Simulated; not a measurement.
# Simulated STM of Rh(100)-c(2x2)-Sb, hollow site, part 2 of 4

Wanted: filled- and empty-state images of Rh(100)-c(2x2)-Sb, hollow site.

Plane-wave DFT, PBE-D3(BJ), built-in PAW (the session's first sound run).

So far, work function, upper face (eV): step 2 (relaxation) 4.45.

**3. Images and spectra**

This step: plane-wave DFT, PBE-D3(BJ), built-in PAW; Tersoff-Hamann images.

In the Tersoff-Hamann model the current follows the density of the states between the Fermi level and the bias, at the tip's place. That density is a faint tail, so the mesh is dense, empty bands are added and converged tightly, and narrow windows give the spectrum.

File input.yaml:

```yaml
crystal:
  lattice:
    - [3.8, 0.0, 0.0]
    - [0.0, 3.8, 0.0]
    - [0.0, 0.0, 24.8452142084]
  atoms:
    - { symbol: Rh, position: [0.0, 0.5, 0.3421182015] }
    - { symbol: Rh, position: [0.5, 0.0, 0.3421182015] }
    - { symbol: Rh, position: [0.0, 0.0, 0.4185916818] }
    - { symbol: Rh, position: [0.5, 0.5, 0.4185916818] }
    - { symbol: Rh, position: [0.0, 0.5, 0.4961884385] }
    - { symbol: Rh, position: [0.5, 0.0, 0.4937399463] }
    - { symbol: Rh, position: [0.0, 0.0, 0.5713246852] }
    - { symbol: Rh, position: [0.5, 0.5, 0.5713246852] }
    - { symbol: Sb, position: [0.5, 0.0, 0.6454737428] }
kpoints:
  mp_grid: { grid: [16, 16, 1] }
hamiltonian:
  xc: pbe
  dispersion: d3bj
scf:
  occupations: { method: fermi_dirac, width: 0.05 }
  convergence: { dr2_threshold: 1.0e-09 }
  n_extra_bands: 20
efield:
  axis: 3
  dipole_correction: true
  ramp_position: 0.97
  ramp_width: 0.06
output:
  band_densities:
    - { e_range: [-0.3, 0] }
    - { e_range: [-1.0, 0] }
    - { e_range: [-2.0, 0] }
    - { e_range: [0, 0.3] }
    - { e_range: [0, 1.0] }
    - { e_range: [0, 2.0] }
    - { e_range: [-2.0, -1.8] }
    - { e_range: [-1.8, -1.6] }
    - { e_range: [-1.6, -1.4] }
    - { e_range: [-1.4, -1.2] }
    - { e_range: [-1.2, -1.0] }
    - { e_range: [-1.0, -0.8] }
    - { e_range: [-0.8, -0.6] }
    - { e_range: [-0.6, -0.4] }
    - { e_range: [-0.4, -0.2] }
    - { e_range: [-0.2, 0.0] }
    - { e_range: [0.0, 0.2] }
    - { e_range: [0.2, 0.4] }
    - { e_range: [0.4, 0.6] }
    - { e_range: [0.6, 0.8] }
    - { e_range: [0.8, 1.0] }
    - { e_range: [1.0, 1.2] }
    - { e_range: [1.2, 1.4] }
    - { e_range: [1.4, 1.6] }
    - { e_range: [1.6, 1.8] }
    - { e_range: [1.8, 2.0] }
  band_residual_tolerance: 0.0001
  dos: { projected: true, e_range: [-5, 4] }
  write_potential: true
  write_density: true
  volumetric_format: npy
```

The run is started by

```sh
> dft run input.yaml --threads 4 --pin off --max-ram 6144MiB --backend cpu --events-out ev --progress --plain --runs-dir out
```

Numbers of over 12 decimals in the logs are rounded to 6 here.

Output:

```text
[...]
Crystal: 9 atoms, lattice volume = 358.765 Å³
Basis set: ecut = 420 eV, 6979 PW (Γ)
Bands: 96, of which v1, the nominal top of the filled ones, is band 76 counted from 1 (75 counted from 0)
Symmetry: 8 space group operations
[...]
k-points: 45 of 256
[...]
SCF iter   1: F=—  HF=-57710.093322 eV  |F-HF|=—  |Δ(HF+E_count)|=         —  Δρ=8.74e-3  dr2=2.48e0  ethr=1.77e-3  p=0.096 e·Å  D=4.83e-2 V/Å  ΔV_dip=-1.20 eV  dr2_dipole=6.22e-1  V_vac-E_F(+/−)=3.59/4.79 eV  ⟨swp⟩=8.2  Hψ=20090  notcnv=0  defer=203
[...]
SCF iter  11: F=-57709.986118 eV  HF=-57709.986118 eV  |F-HF|=1.16e-10  |Δ(HF+E_count)|=   3.54e-9  Δρ=1.70e-7  dr2=1.84e-10  ethr=1.00e-12  p=0.048 e·Å  D=2.40e-2 V/Å  ΔV_dip=-0.60 eV  dr2_dipole=5.07e-12  V_vac-E_F(+/−)=4.44/5.03 eV  ⟨swp⟩=5.2  Hψ=10319  notcnv=0
SCF 1 converged in 11 iterations: F = -57709.986118 eV  dr2 = 1.84e-10
[...]
WARN: The output density's exchange-correlation potential varies sharply where the density is thin. Do not read a vacuum level from v_tot or v_xc, or from such a field of the output density. On a cell that repeats whose density bears no net charge and no dipole along the vacuum's axis use v_es (v_loc + v_h of the components); under efield.dipole_correction with no amplitude use v_es + v_field, which holds any externa [...]
SCF converged after 11 iterations
Free energy (F): -57709.986118 eV
[...]
Internal energy: -57709.900198 eV  (E = F + TS)
E sigma→0 (E₀):  -57709.943158 eV
Entropy (-TS):   -0.085921 eV (-9.547 meV/atom)
Fermi energy:    4.757536 eV
Dipole field:    D = 0.023979 V/Å  (p = 0.047543 e·Å, saw-weighted, corrected)
Work function:   Φ+ = 4.4357 eV   Φ− = 5.0315 eV
[...]
--- Band table (eV; the first three rows and the last of 45) ---
  k-point 0: bands = [... 72 lower, 4.8417, 5.0579, 5.1842, 5.3721, 5.4152, 5.4152, 5.7400, 5.7568, ... 16 higher]
  k-point 1: bands = [... 72 lower, 4.9021, 4.9843, 5.2406, 5.2949, 5.3964, 5.4069, 5.5989, 5.6849, ... 16 higher]
  k-point 2: bands = [... 72 lower, 4.7434, 4.9303, 5.0907, 5.1897, 5.2150, 5.4066, 5.5100, 5.6954, ... 16 higher]
  k-point 44: bands = [... 72 lower, 4.4058, 4.4058, 5.0416, 5.0416, 5.0808, 5.0899, 5.2347, 5.2347, ... 16 higher]
--- Band densities, each state counted as filled ---
  window                                       electrons  max residual (eV)  cut levels
  e_range: [-0.3, 0]                            4.101562             3.5e-6           0
  e_range: [-1, 0]                             13.078125             3.5e-6           0
  e_range: [-2, 0]                             27.039062             3.5e-6           0
  e_range: [0, 0.3]                             3.429688             5.0e-5           0
  e_range: [0, 1]                              11.218750             5.0e-5           0
  e_range: [0, 2]                              14.757812             5.0e-5           0
  e_range: [-2, -1.8]                           2.359375             2.7e-6           0
  e_range: [-1.8, -1.6]                         3.023438             2.4e-6           0
  e_range: [-1.6, -1.4]                         3.250000             2.2e-6           0
  e_range: [-1.4, -1.2]                         2.617188             2.9e-6           0
  e_range: [-1.2, -1]                           2.710938             3.0e-6           0
  e_range: [-1, -0.8]                           2.343750             2.8e-6           0
  e_range: [-0.8, -0.6]                         2.789062             2.8e-6           0
  e_range: [-0.6, -0.4]                         2.351562             2.9e-6           0
  e_range: [-0.4, -0.2]                         3.062500             2.7e-6           0
  e_range: [-0.2, 0]                            2.531250             3.5e-6           0
  e_range: [0, 0.2]                             2.078125             4.9e-5           0
  e_range: [0.2, 0.4]                           2.648438             5.0e-5           0
  e_range: [0.4, 0.6]                           3.210938             5.0e-5           0
  e_range: [0.6, 0.8]                           2.304688             5.0e-5           0
  e_range: [0.8, 1]                             0.976562             4.1e-5           0
  e_range: [1, 1.2]                             0.781250             4.4e-5           0
  e_range: [1.2, 1.4]                           0.820312             4.8e-5           0
  e_range: [1.4, 1.6]                           0.921875             4.0e-5           0
  e_range: [1.6, 1.8]                           0.609375             3.9e-5           0
  e_range: [1.8, 2]                             0.406250             3.2e-5           0
```

The job ended after 46 s (4 threads of Intel Xeon Platinum 8488C (Sapphire Rapids), shared host; peak memory 2 GiB; 3 min of CPU time).

Numbers from this step:

| Item | Value |
| --- | --- |
| energy at zero smearing | -57709.9432 eV |
| work function, upper face | 4.436 eV |
| work function, lower face | 5.031 eV |
| dipole along the normal | 0.04754 e·Å |
| decay constant at -0.3 V | 1.159 Å⁻¹ |
| decay constant at -1 V | 1.189 Å⁻¹ |
| decay constant at -2 V | 1.224 Å⁻¹ |
| decay constant at +0.3 V | 1.118 Å⁻¹ |
| decay constant at +1 V | 1.071 Å⁻¹ |
| decay constant at +2 V | 0.9693 Å⁻¹ |
| step between the vacuum levels | -0.5958 eV |

Tip height over the top atom over a1 and a2. Constant current at the density 7.919e-05 e/Å^3, sample bias +0.3 V.

Values in Å, 12 rows by 16 columns, each cell a mean:
```
2.92 2.95 3.00 3.07 3.13 3.18 3.21 3.24 3.24 3.23 3.20 3.16 3.10 3.04 2.98 2.93
2.88 2.91 2.96 3.03 3.09 3.14 3.18 3.20 3.20 3.19 3.16 3.12 3.07 3.00 2.94 2.89
2.81 2.84 2.89 2.96 3.03 3.08 3.12 3.14 3.14 3.13 3.10 3.06 3.00 2.93 2.87 2.82
2.72 2.75 2.81 2.88 2.94 3.00 3.04 3.06 3.06 3.05 3.02 2.98 2.92 2.85 2.78 2.74
2.63 2.66 2.72 2.79 2.85 2.91 2.95 2.97 2.98 2.97 2.93 2.89 2.83 2.76 2.69 2.64
2.58 2.61 2.67 2.74 2.80 2.86 2.90 2.93 2.93 2.92 2.89 2.84 2.78 2.71 2.64 2.59
2.60 2.63 2.68 2.75 2.82 2.87 2.92 2.94 2.95 2.93 2.90 2.86 2.80 2.72 2.66 2.61
2.67 2.70 2.75 2.83 2.89 2.94 2.99 3.01 3.01 3.00 2.97 2.92 2.87 2.79 2.73 2.68
2.76 2.79 2.85 2.92 2.98 3.03 3.07 3.10 3.10 3.09 3.06 3.02 2.96 2.89 2.82 2.78
2.84 2.87 2.93 3.00 3.06 3.11 3.15 3.17 3.17 3.16 3.13 3.09 3.03 2.96 2.90 2.86
2.90 2.93 2.98 3.05 3.11 3.16 3.20 3.22 3.22 3.21 3.18 3.14 3.09 3.02 2.96 2.91
2.93 2.95 3.01 3.07 3.13 3.18 3.22 3.24 3.25 3.24 3.21 3.16 3.11 3.04 2.98 2.94
```
Columns: a1 from 0 to 0.963; rows upwards: a2 from 0 to 0.963.

Tip height over the top atom over a1 and a2. Constant current at the density 3.622e-06 e/Å^3, sample bias +1 V.

Ten even steps from '_' (4.92 Å) to '@' (5.07 Å):
```
====++++****####%%%%@@@@@@@@@@@@@@@@%%%%####****++++==
====++++++****##%%%%@@@@@@@@@@@@@@@@%%%%##****++++++==
======++++****####%%%%@@@@@@@@@@@@%%%%####****++++====
========++++****####%%%%@@@@@@@@%%%%####****++++======
------====++++****####%%%%%%%%%%%%####****++++====----
--------====++++****######%%%%######****++++====------
::::::----====++++****############****++++====----::::
..::::::----====++++****************++++====----::::::
......::::----====++++************++++====----::::....
____......::----====++++++++++++++++====----::......__
______....::::----====++++++++++++====----::::....____
________....::::----======++++======----::::....______
________....::::----================----::::....______
________....::::----================----::::....______
________....::::----======++++======----::::....______
______....::::----====++++++++++++====----::::....____
____......::----====++++++++++++++++====----::......__
......::::----====++++************++++====----::::....
..::::::----====++++****************++++====----::::::
::::::----====++++****############****++++====----::::
--------====++++****######%%%%######****++++====------
------====++++****####%%%%%%%%%%%%####****++++====----
========++++****####%%%%@@@@@@@@%%%%####****++++======
======++++****####%%%%@@@@@@@@@@@@%%%%####****++++====
====++++++****##%%%%@@@@@@@@@@@@@@@@%%%%##****++++++==
====++++****####%%%%@@@@@@@@@@@@@@@@%%%%####****++++==
====++++****####%%%%@@@@@@@@@@@@@@@@%%%%####****++++==
```
Columns: a1 from 0 to 0.963; rows upwards: a2 from 0 to 0.963.

Tip height over the top atom over a1 and a2. Constant current at the density 2.082e-04 e/Å^3, sample bias -1 V.

Ten even steps from '0' (2.41 Å) to '9' (3.28 Å):
```
555667788999999999988776655
555667788999999999988776655
555667788899999999888776655
445566778889999998887766554
444556777888999988877765544
344456677788888888777665444
333445667778888887776654433
223344566677777777666544332
222334456666777766665443322
111233445566666666554433211
001123344555666655544332110
000122334455555555443322100
000112334455555555443321100
000112334455555555443321100
000122334455555555443322100
001123344555666655544332110
111233445566666666554433211
222334456666777766665443322
223344566677777777666544332
333445667778888887776654433
344456677788888888777665444
444556777888999988877765544
445566778889999998887766554
555667788899999999888776655
555667788999999999988776655
555667788999999999988776655
555667888999999999988876655
```
Columns: a1 from 0 to 0.963; rows upwards: a2 from 0 to 0.963.

Tip height over the top atom over a1 and a2. Constant current at the density 3.271e-06 e/Å^3, sample bias -2 V.

Ten even steps from '_' (4.87 Å) to '@' (5.11 Å):
```
====++++****####%%%%@@@@@@@@@@@@@@@@%%%%####****++++==
======++++**####%%%%@@@@@@@@@@@@@@@@%%%%####**++++====
======++++****####%%%%@@@@@@@@@@@@%%%%####****++++====
========++++****##%%%%%%@@@@@@@@%%%%%%##****++++======
------====++++**####%%%%%%%%%%%%%%%%####**++++====----
--------====++****######%%%%%%%%######****++====------
::::::----====++******############******++====----::::
..::::::----====++++****************++++====----::::::
......::::----====++++************++++====----::::....
____....::::----====++++++++++++++++====----::::....__
______....::::----====++++++++++++====----::::....____
________....::------======++++======------::....______
________....::::----================----::::....______
________....::::----================----::::....______
________....::------======++++======------::....______
______....::::----====++++++++++++====----::::....____
____....::::----====++++++++++++++++====----::::....__
......::::----====++++************++++====----::::....
..::::::----====++++****************++++====----::::::
::::::----====++******############******++====----::::
--------====++****######%%%%%%%%######****++====------
------====++++**####%%%%%%%%%%%%%%%%####**++++====----
========++++****##%%%%%%@@@@@@@@%%%%%%##****++++======
======++++****####%%%%@@@@@@@@@@@@%%%%####****++++====
======++++**####%%%%@@@@@@@@@@@@@@@@%%%%####**++++====
====++++****####%%%%@@@@@@@@@@@@@@@@%%%%####****++++==
====++++****####%%%%@@@@@@@@@@@@@@@@%%%%####****++++==
```
Columns: a1 from 0 to 0.963; rows upwards: a2 from 0 to 0.963.

Density over a1 and a2. Constant height 5 Å over the top atom, sample bias -1 V.

Ten even steps from '_' (1.35 × 1e-6 e/Å³) to '@' (2.34 × 1e-6 e/Å³):
```
--======++++**####%%@@@@@@@@@@@@@@@@%%####**++++======
----======++****##%%%%@@@@@@@@@@@@%%%%##****++======--
------====++++**####%%%%@@@@@@@@%%%%####**++++====----
--------====++****####%%%%%%%%%%%%####****++====------
::::------==++++****####%%%%%%%%####****++++==------::
::::::::----==++++****############****++++==----::::::
....::::::----==++++****************++++==----::::::..
........::::----====++++++****++++++====----::::......
__........::::----====++++++++++++====----::::........
______......::::----================----::::......____
________....::::::----============----::::::....______
__________....::::------========------::::....________
__________....::::--------------------::::....________
__________....::::--------------------::::....________
__________....::::------========------::::....________
________....::::::----============----::::::....______
______......::::----================----::::......____
__........::::----====++++++++++++====----::::........
........::::----====++++++****++++++====----::::......
....::::::----==++++****************++++==----::::::..
::::::::----==++++****############****++++==----::::::
::::------==++++****####%%%%%%%%####****++++==------::
--------====++****####%%%%%%%%%%%%####****++====------
------====++++**####%%%%@@@@@@@@%%%%####**++++====----
----======++****##%%%%@@@@@@@@@@@@%%%%##****++======--
--======++++**####%%@@@@@@@@@@@@@@@@%%####**++++======
--======++++**####%%@@@@@@@@@@@@@@@@%%####**++++======
```
Columns: a1 from 0 to 0.963; rows upwards: a2 from 0 to 0.963.

The local density of states 4 A over the top atom by energy, zero at the Fermi level; values in e/(Å³ eV):

```csv
energy (eV),mean over the cell,over Sb (atom 9),over Rh (atom 7)
-1.90,3.8e-6,7.8e-6,3.3e-6
-1.70,9.6e-6,1.9e-5,7.8e-6
-1.50,1.3e-5,2.3e-5,1.1e-5
-1.30,2.5e-5,4.4e-5,2.1e-5
-1.10,4.2e-5,6.2e-5,4.0e-5
-0.90,3.3e-5,5.5e-5,3.0e-5
-0.70,1.5e-5,2.2e-5,1.4e-5
-0.50,1.2e-5,2.0e-5,1.1e-5
-0.30,2.4e-5,3.8e-5,2.2e-5
-0.10,1.5e-5,2.2e-5,1.4e-5
0.10,2.8e-5,4.0e-5,2.7e-5
0.30,2.9e-5,4.1e-5,2.7e-5
0.50,2.3e-5,3.1e-5,2.2e-5
0.70,3.6e-5,4.3e-5,3.5e-5
0.90,4.3e-5,5.6e-5,4.1e-5
1.10,7.4e-5,8.1e-5,7.4e-5
1.30,5.7e-5,6.2e-5,5.8e-5
1.50,9.5e-5,1.3e-4,9.2e-5
1.70,1.2e-4,1.3e-4,1.2e-4
1.90,9.5e-5,9.8e-5,9.7e-5
```

States from -0.3 to 0 eV. Table of planar mean of the window's density by height over the top atom:

```csv
height over the top atom (Å),planar mean of the window's density (e/Å³)
1.50,0.00136
1.75,8.4e-4
2.00,5.0e-4
2.25,3.0e-4
2.50,1.7e-4
2.75,9.8e-5
3.00,5.6e-5
3.25,3.2e-5
3.50,1.8e-5
3.75,1.0e-5
4.00,5.7e-6
4.25,3.2e-6
4.50,1.8e-6
4.75,9.8e-7
5.00,5.4e-7
5.25,3.0e-7
5.50,1.7e-7
5.75,9.3e-8
6.00,5.2e-8
6.25,2.9e-8
6.50,1.6e-8
6.75,8.9e-9
7.00,4.9e-9
```

Projected DOS per atom over height of the atomic layer and energy from the Fermi level. Layers: Rh2 Rh2 Rh2 Rh2 Sb from below.

Ten even steps from '_' (0.13 states/eV) to '@' (2.75 states/eV), each cell a mean:
```
__________
________..
________::
________--
________..
________--
______..::
::........
**##**--..
++====--__
@@++==++..
##======..
**==++++::
%%====##::
**----==::
++====**::
**##@@##::
====++**--
--==--==..
==++--==..
==**==**..
::++++==..
```
Columns: height of the atomic layer (Å) from 8.5 to 16.0; rows upwards: energy from the Fermi level (eV) from -4.97 to 3.92.

(Continued in part 3 of 4.)

[Logs are printed without paths, hosts, clocks, repeated set-up lines and the standing remarks that a program may print on its own settings, such as how far it seeks lower states.]

[Hosts, paths, dates, database ids (printed as entryN), source tags and the programs' standing remarks are cut or masked in the printed files.]
